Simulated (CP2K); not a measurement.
Consider fluorosilane at its PBE geometry (Å).

```xyz
5

F     1.5459   -0.0330   -0.2516
Si   -0.0426    0.0010    0.0073
H    -0.5128    1.3992   -0.1753
H    -0.2999   -0.4619    1.3962
H    -0.6905   -0.9055   -0.9766
```

Method: CP2K XAS_TDP, all-electron GAPW, PBEh(45%), aug-pc-2, TDA, no relativity.

Predict the bright core excitations at the F K edge.

Leading lines: F1 681.46 eV. The leading line of an atom is its first one with 35 % of the strongest within 2.5 eV of its lowest line over the strength cut. 

The first six lines of each atom computed with a strength over 0.0015:

| atom | energy (eV) | states | strength, one atom |
| --- | --- | --- | --- |
| F1 (bonded to Si) | 681.46 | 1 | 0.0098 |
|  | 683.22 | 1 | 0.0041 |
|  | 683.44 | 2 | 0.0147 |
|  | 684.27 | 1 | 0.0023 |
|  | 685.10 | 2 | 0.0099 |
|  | 685.31 | 1 | 0.0022 |

Lines are vertical, at one geometry, with no vibrational structure. Without a correction of the core level, line positions, and the gaps between valence and Rydberg lines, follow the share of exact exchange. These values hold no scalar relativity, about 0.7 eV for F 1s. Rydberg lines, and the discretised continuum above threshold, depend on the basis and the box.

Run time: 54 s on 2 threads of Arm Neoverse V1, shared host (CP2K, core-level spectrum, PBEh(45%), all-electron, FH3Si, 5 atoms, basis aug-pc-2).

[Banner, clock and machine lines of the logs are left out without a mark of their own.]

[Logs are printed without paths, hosts, clocks, repeated set-up lines and the standing remarks that a program may print on its own settings, such as how far it seeks lower states.]

[Hosts, paths, dates, database ids (printed as entryN), source tags and the programs' standing remarks are cut or masked in the printed files.]
